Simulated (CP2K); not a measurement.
# Core excitations of 2-carboxyfuran, part 2 of 3

Wanted: line positions and strengths at the O K edge of 2-carboxyfuran.

CP2K 2026.2; core excitations of 2-carboxyfuran by linear-response TDDFT with core-valence separation.

So far. Step 2 (Geometry): The optimisation converged. Bond lengths (Å): O1–C2 1.220, C2–O3 1.373, C2–C4 1.459, C4–C5 1.376, C4–O8 1.378, C5–C6 1.423, C6–C7 1.372, C7–O8 1.365, O–H 0.979, C–H 1.083.

**4. GW2X correction, O K edge**

Level of this step: core excitations by linear-response TDDFT with core-valence separation, all-electron GAPW, PBEh(45%), GW2X correction of the core level (CP2K).

Changed: GW2X switched on. The orbitals of the earlier run with this functional and basis are copied in, so most of the SCF is skipped.

run.inp reads:

```
&GLOBAL
  PROJECT mol
  RUN_TYPE ENERGY
  PRINT_LEVEL LOW
  PREFERRED_DIAG_LIBRARY SCALAPACK
&END GLOBAL
&FORCE_EVAL
  &DFT
    BASIS_SET_FILE_NAME EMSL_BASIS_SETS
    POTENTIAL_FILE_NAME POTENTIAL
    AUTO_BASIS RI_XAS MEDIUM
    CHARGE 0
    &MGRID
      CUTOFF 300
      REL_CUTOFF 50
      NGRIDS 5
    &END MGRID
    &QS
      METHOD GAPW
    &END QS
    &POISSON
      PERIODIC NONE
      PSOLVER WAVELET
    &END POISSON
    &SCF
      SCF_GUESS RESTART
      EPS_SCF 1.0E-07
      MAX_SCF 60
    &END SCF
    &XC
      &XC_FUNCTIONAL
        &HYB_GGA_XC_PBEH
          _BETA 0.45
        &END HYB_GGA_XC_PBEH
      &END XC_FUNCTIONAL
      &HF
        FRACTION 0.45
        &MEMORY
          MAX_MEMORY 4800
        &END MEMORY
      &END HF
    &END XC
    &XAS_TDP
      &DONOR_STATES
        DEFINE_EXCITED BY_INDEX
        ATOM_LIST 1 3 8
        STATE_TYPES 1s 1s 1s
        N_SEARCH 8
        LOCALIZE
      &END DONOR_STATES
      TAMM_DANCOFF T
      N_EXCITED 30
      GRID O 150 200
      &KERNEL
        RI_REGION 3
        &XC_FUNCTIONAL
          &HYB_GGA_XC_PBEH
            _BETA 0.45
          &END HYB_GGA_XC_PBEH
        &END XC_FUNCTIONAL
        &EXACT_EXCHANGE
          FRACTION 0.45
        &END EXACT_EXCHANGE
      &END KERNEL
      &GW2X
      &END GW2X
    &END XAS_TDP
    &LOCALIZE
    &END LOCALIZE
  &END DFT
  &SUBSYS
    &CELL
      ABC 15 15 15
      PERIODIC NONE
    &END CELL
    &TOPOLOGY
      &CENTER_COORDINATES
      &END CENTER_COORDINATES
    &END TOPOLOGY
    &COORD
      O     2.250604   -0.720941    1.379978
      C     1.714581   -0.236161    0.396987
      O     2.427639    0.254635   -0.668884
      C     0.279727   -0.092960    0.174187
      C    -0.460886    0.416671   -0.867367
      C    -1.827888    0.283408   -0.495225
      C    -1.828004   -0.298140    0.747180
      O    -0.554596   -0.536833    1.176633
      H     3.365734    0.119733   -0.422887
      H    -0.054802    0.829961   -1.783457
      H    -2.699343    0.578378   -1.068593
      H    -2.612766   -0.597750    1.431447
    &END COORD
    &KIND O
      BASIS_SET aug-cc-pVDZ
      POTENTIAL ALL
    &END KIND
    &KIND C
      BASIS_SET aug-cc-pVDZ
      POTENTIAL ALL
    &END KIND
    &KIND H
      BASIS_SET aug-cc-pVDZ
      POTENTIAL ALL
    &END KIND
  &END SUBSYS
&END FORCE_EVAL
```

The run is started by

```
> OMP_NUM_THREADS=2 cp2k.psmp -i run.inp -o run.out
```

Numbers of over 12 decimals in the logs are rounded to 6 here.

The log of the run:

```text
 [... SCF ...]
 Total energy:                                              -418.212875
 [...]
  # Start of calculations for donor state of type 1s for atom   3 of kind O
    The following localized MO(s) have been associated with the donor state(s)
    based on the overlap with the components of a minimal STO basis:
                                             Spin   MO index     overlap(sum)
                                                1          2          0.99636
    The next best overlap for spin 1 is 0.00000 for MO with index    1
    Mulliken population analysis retricted to the associated MO(s) yields:
                                                  Spin  MO index     charge
                                                     1         2      0.997
    - GW2X correction for donor MO with spin  1 and MO index    2:
                             iteration                convergence (eV)
                                     1                       16.883389
                                     2                        4.284786
                                     3                        0.098083
                                     4                        0.000043
      Final GW2X shift for this donor MO (eV):   5.247385
    Calculations done:
    First singlet XAS excitation energy (eV):                535.462576
    Ionization potentials for XPS (GW2X):                    539.796111
  # Start of calculations for donor state of type 1s for atom   8 of kind O
    The following localized MO(s) have been associated with the donor state(s)
    based on the overlap with the components of a minimal STO basis:
                                             Spin   MO index     overlap(sum)
                                                1          1          0.99516
    The next best overlap for spin 1 is 0.00000 for MO with index    1
    Mulliken population analysis retricted to the associated MO(s) yields:
                                                  Spin  MO index     charge
                                                     1         1      0.995
    - GW2X correction for donor MO with spin  1 and MO index    1:
                             iteration                convergence (eV)
[...]
Final GW2X shift for this donor MO (eV):   4.470459
    Calculations done:
    First singlet XAS excitation energy (eV):                534.621088
    Ionization potentials for XPS (GW2X):                    540.016324
  # Computing the RI 3-center Exchange integrals for batch    2(/   2) of 1 atoms of kind: O
  # Start of calculations for donor state of type 1s for atom   1 of kind O
    The following localized MO(s) have been associated with the donor state(s)
    based on the overlap with the components of a minimal STO basis:
                                             Spin   MO index     overlap(sum)
                                                1          3          0.99555
    The next best overlap for spin 1 is 0.00000 for MO with index    1
    Mulliken population analysis retricted to the associated MO(s) yields:
                                                  Spin  MO index     charge
                                                     1         3      0.996
    - GW2X correction for donor MO with spin  1 and MO index    3:
                             iteration                convergence (eV)
[...]
3                        0.200792
                                     4                        0.000204
      Final GW2X shift for this donor MO (eV):   4.709180
    Calculations done:
    First singlet XAS excitation energy (eV):                531.754280
    Ionization potentials for XPS (GW2X):                    537.684517
  !===========================================================================!
  !     End of TDDFPT driven X-rays absorption spectroscopy calculations      !
  !===========================================================================!
 ENERGY| Total FORCE_EVAL ( QS ) energy [hartree]           -416.279217
```

The job ended after 67 s (2 threads of Arm Neoverse N1, shared host; peak memory 3.1 GiB).

The closing ENERGY line (-416.279 Ha) differs from the SCF total energy (-418.213 Ha); it is printed after the GW2X step and isn't used here.

Against PBEh(45%) in aug-cc-pVDZ, the leading lines move by +4.71 eV (O1, to 531.75), +5.24 eV (O3, to 535.46) and +4.47 eV (O8, to 534.62).

| atom | GW2X shift (eV) | core ionisation energy (eV) | leading line (eV) | term value (eV) |
| --- | --- | --- | --- | --- |
| O1 | 4.71 | 537.68 | 531.75 | 5.93 |
| O3 | 5.25 | 539.80 | 535.46 | 4.34 |
| O8 | 4.47 | 540.02 | 534.62 | 5.40 |

**5. Another functional, O K edge**

Changed: functional from PBEh(45%) to PBEh(60%).

run.inp reads:

```
&GLOBAL
  PROJECT mol
  RUN_TYPE ENERGY
  PRINT_LEVEL LOW
  PREFERRED_DIAG_LIBRARY SCALAPACK
&END GLOBAL
&FORCE_EVAL
  &DFT
    BASIS_SET_FILE_NAME EMSL_BASIS_SETS
    POTENTIAL_FILE_NAME POTENTIAL
    AUTO_BASIS RI_XAS MEDIUM
    CHARGE 0
    &MGRID
      CUTOFF 300
      REL_CUTOFF 50
      NGRIDS 5
    &END MGRID
    &QS
      METHOD GAPW
    &END QS
    &POISSON
      PERIODIC NONE
      PSOLVER WAVELET
    &END POISSON
    &SCF
      SCF_GUESS ATOMIC
      EPS_SCF 1.0E-07
      MAX_SCF 60
    &END SCF
    &XC
      &XC_FUNCTIONAL
        &HYB_GGA_XC_PBEH
          _BETA 0.60
        &END HYB_GGA_XC_PBEH
      &END XC_FUNCTIONAL
      &HF
        FRACTION 0.6
        &MEMORY
          MAX_MEMORY 4800
        &END MEMORY
      &END HF
    &END XC
    &XAS_TDP
      &DONOR_STATES
        DEFINE_EXCITED BY_INDEX
        ATOM_LIST 1 3 8
        STATE_TYPES 1s 1s 1s
        N_SEARCH 8
        LOCALIZE
      &END DONOR_STATES
      TAMM_DANCOFF T
      N_EXCITED 30
      GRID O 150 200
      &KERNEL
        RI_REGION 3
        &XC_FUNCTIONAL
          &HYB_GGA_XC_PBEH
            _BETA 0.60
          &END HYB_GGA_XC_PBEH
        &END XC_FUNCTIONAL
        &EXACT_EXCHANGE
          FRACTION 0.6
        &END EXACT_EXCHANGE
      &END KERNEL
    &END XAS_TDP
    &LOCALIZE
    &END LOCALIZE
  &END DFT
  &SUBSYS
    &CELL
      ABC 15 15 15
      PERIODIC NONE
    &END CELL
    &TOPOLOGY
      &CENTER_COORDINATES
      &END CENTER_COORDINATES
    &END TOPOLOGY
    &COORD
      O     2.250604   -0.720941    1.379978
      C     1.714581   -0.236161    0.396987
      O     2.427639    0.254635   -0.668884
      C     0.279727   -0.092960    0.174187
      C    -0.460886    0.416671   -0.867367
      C    -1.827888    0.283408   -0.495225
      C    -1.828004   -0.298140    0.747180
      O    -0.554596   -0.536833    1.176633
      H     3.365734    0.119733   -0.422887
      H    -0.054802    0.829961   -1.783457
      H    -2.699343    0.578378   -1.068593
      H    -2.612766   -0.597750    1.431447
    &END COORD
    &KIND O
      BASIS_SET aug-cc-pVDZ
      POTENTIAL ALL
    &END KIND
    &KIND C
      BASIS_SET aug-cc-pVDZ
      POTENTIAL ALL
    &END KIND
    &KIND H
      BASIS_SET aug-cc-pVDZ
      POTENTIAL ALL
    &END KIND
  &END SUBSYS
&END FORCE_EVAL
```

The log of the run:

```text
 [... SCF ...]
 Total energy:                                              -418.223835
 [...]
  # Start of calculations for donor state of type 1s for atom   3 of kind O
    The following localized MO(s) have been associated with the donor state(s)
    based on the overlap with the components of a minimal STO basis:
                                             Spin   MO index     overlap(sum)
                                                1          2          0.99684
[...]
Mulliken population analysis retricted to the associated MO(s) yields:
                                                  Spin  MO index     charge
                                                     1         3      0.996
    Calculations done:
    First singlet XAS excitation energy (eV):                532.888977
  !===========================================================================!
  !     End of TDDFPT driven X-rays absorption spectroscopy calculations      !
  !===========================================================================!
 ENERGY| Total FORCE_EVAL ( QS ) energy [hartree]           -418.223835
```

Elapsed: 3.3 min, on 2 threads; peak memory 2.9 GiB; 5.9 min of CPU time.

Against PBEh(45%) in aug-cc-pVDZ, the leading lines move by +5.85 eV (O1, to 532.89), +6.65 eV (O3, to 536.87) and +6.21 eV (O8, to 536.36); the strength of O1's goes from 0.0352 to 0.0414. The next line of O1 over the strength cut lies 5.15 eV higher, against 4.13.

**6. GW2X on another functional, O K edge**

Changed: functional from PBEh(45%) to PBEh(60%) and GW2X switched on. The orbitals of the earlier run with this functional and basis are copied in, so most of the SCF is skipped.

run.inp reads:

```
&GLOBAL
  PROJECT mol
  RUN_TYPE ENERGY
  PRINT_LEVEL LOW
  PREFERRED_DIAG_LIBRARY SCALAPACK
&END GLOBAL
&FORCE_EVAL
  &DFT
    BASIS_SET_FILE_NAME EMSL_BASIS_SETS
    POTENTIAL_FILE_NAME POTENTIAL
    AUTO_BASIS RI_XAS MEDIUM
    CHARGE 0
    &MGRID
      CUTOFF 300
      REL_CUTOFF 50
      NGRIDS 5
    &END MGRID
    &QS
      METHOD GAPW
    &END QS
    &POISSON
      PERIODIC NONE
      PSOLVER WAVELET
    &END POISSON
    &SCF
      SCF_GUESS RESTART
      EPS_SCF 1.0E-07
      MAX_SCF 60
    &END SCF
    &XC
      &XC_FUNCTIONAL
        &HYB_GGA_XC_PBEH
          _BETA 0.60
        &END HYB_GGA_XC_PBEH
      &END XC_FUNCTIONAL
      &HF
        FRACTION 0.6
        &MEMORY
          MAX_MEMORY 4800
        &END MEMORY
      &END HF
    &END XC
    &XAS_TDP
      &DONOR_STATES
        DEFINE_EXCITED BY_INDEX
        ATOM_LIST 1 3 8
        STATE_TYPES 1s 1s 1s
        N_SEARCH 8
        LOCALIZE
      &END DONOR_STATES
      TAMM_DANCOFF T
      N_EXCITED 30
      GRID O 150 200
      &KERNEL
        RI_REGION 3
        &XC_FUNCTIONAL
          &HYB_GGA_XC_PBEH
            _BETA 0.60
          &END HYB_GGA_XC_PBEH
        &END XC_FUNCTIONAL
        &EXACT_EXCHANGE
          FRACTION 0.6
        &END EXACT_EXCHANGE
      &END KERNEL
      &GW2X
      &END GW2X
    &END XAS_TDP
    &LOCALIZE
    &END LOCALIZE
  &END DFT
  &SUBSYS
    &CELL
      ABC 15 15 15
      PERIODIC NONE
    &END CELL
    &TOPOLOGY
      &CENTER_COORDINATES
      &END CENTER_COORDINATES
    &END TOPOLOGY
    &COORD
      O     2.250604   -0.720941    1.379978
      C     1.714581   -0.236161    0.396987
      O     2.427639    0.254635   -0.668884
      C     0.279727   -0.092960    0.174187
      C    -0.460886    0.416671   -0.867367
      C    -1.827888    0.283408   -0.495225
      C    -1.828004   -0.298140    0.747180
      O    -0.554596   -0.536833    1.176633
      H     3.365734    0.119733   -0.422887
      H    -0.054802    0.829961   -1.783457
      H    -2.699343    0.578378   -1.068593
      H    -2.612766   -0.597750    1.431447
    &END COORD
    &KIND O
      BASIS_SET aug-cc-pVDZ
      POTENTIAL ALL
    &END KIND
    &KIND C
      BASIS_SET aug-cc-pVDZ
      POTENTIAL ALL
    &END KIND
    &KIND H
      BASIS_SET aug-cc-pVDZ
      POTENTIAL ALL
    &END KIND
  &END SUBSYS
&END FORCE_EVAL
```

The log of the run:

```text
 [... SCF ...]
 Total energy:                                              -418.223835
 [...]
  # Start of calculations for donor state of type 1s for atom   3 of kind O
    The following localized MO(s) have been associated with the donor state(s)
    based on the overlap with the components of a minimal STO basis:
                                             Spin   MO index     overlap(sum)
                                                1          2          0.99684
[...]
4                        0.000174
      Final GW2X shift for this donor MO (eV):  -2.603874
    Calculations done:
    First singlet XAS excitation energy (eV):                530.285102
    Ionization potentials for XPS (GW2X):                    537.799011
  !===========================================================================!
  !     End of TDDFPT driven X-rays absorption spectroscopy calculations      !
  !===========================================================================!
 ENERGY| Total FORCE_EVAL ( QS ) energy [hartree]           -416.289078
```

Run time: 68 s. Hardware: 2 threads; peak memory 3.1 GiB.

The closing ENERGY line (-416.289 Ha) differs from the SCF total energy (-418.224 Ha); it is printed after the GW2X step and isn't used here.

Against PBEh(45%) in aug-cc-pVDZ, the leading lines move by +3.24 eV (O1, to 530.28), +4.57 eV (O3, to 534.79) and +3.33 eV (O8, to 533.48). The next line of O1 over the strength cut lies 5.16 eV higher, against 4.13.

| atom | GW2X shift (eV) | core ionisation energy (eV) | leading line (eV) | term value (eV) |
| --- | --- | --- | --- | --- |
| O1 | -2.60 | 537.80 | 530.28 | 7.52 |
| O3 | -2.08 | 539.92 | 534.79 | 5.13 |
| O8 | -2.88 | 540.10 | 533.48 | 6.62 |

(Part 2 of 3 ends here.)

[Banner, clock and machine lines of the logs are left out without a mark of their own.]

[Logs are printed without paths, hosts, clocks, repeated set-up lines and the standing remarks that a program may print on its own settings, such as how far it seeks lower states.]

[Hosts, paths, dates, database ids (printed as entryN), source tags and the programs' standing remarks are cut or masked in the printed files.]
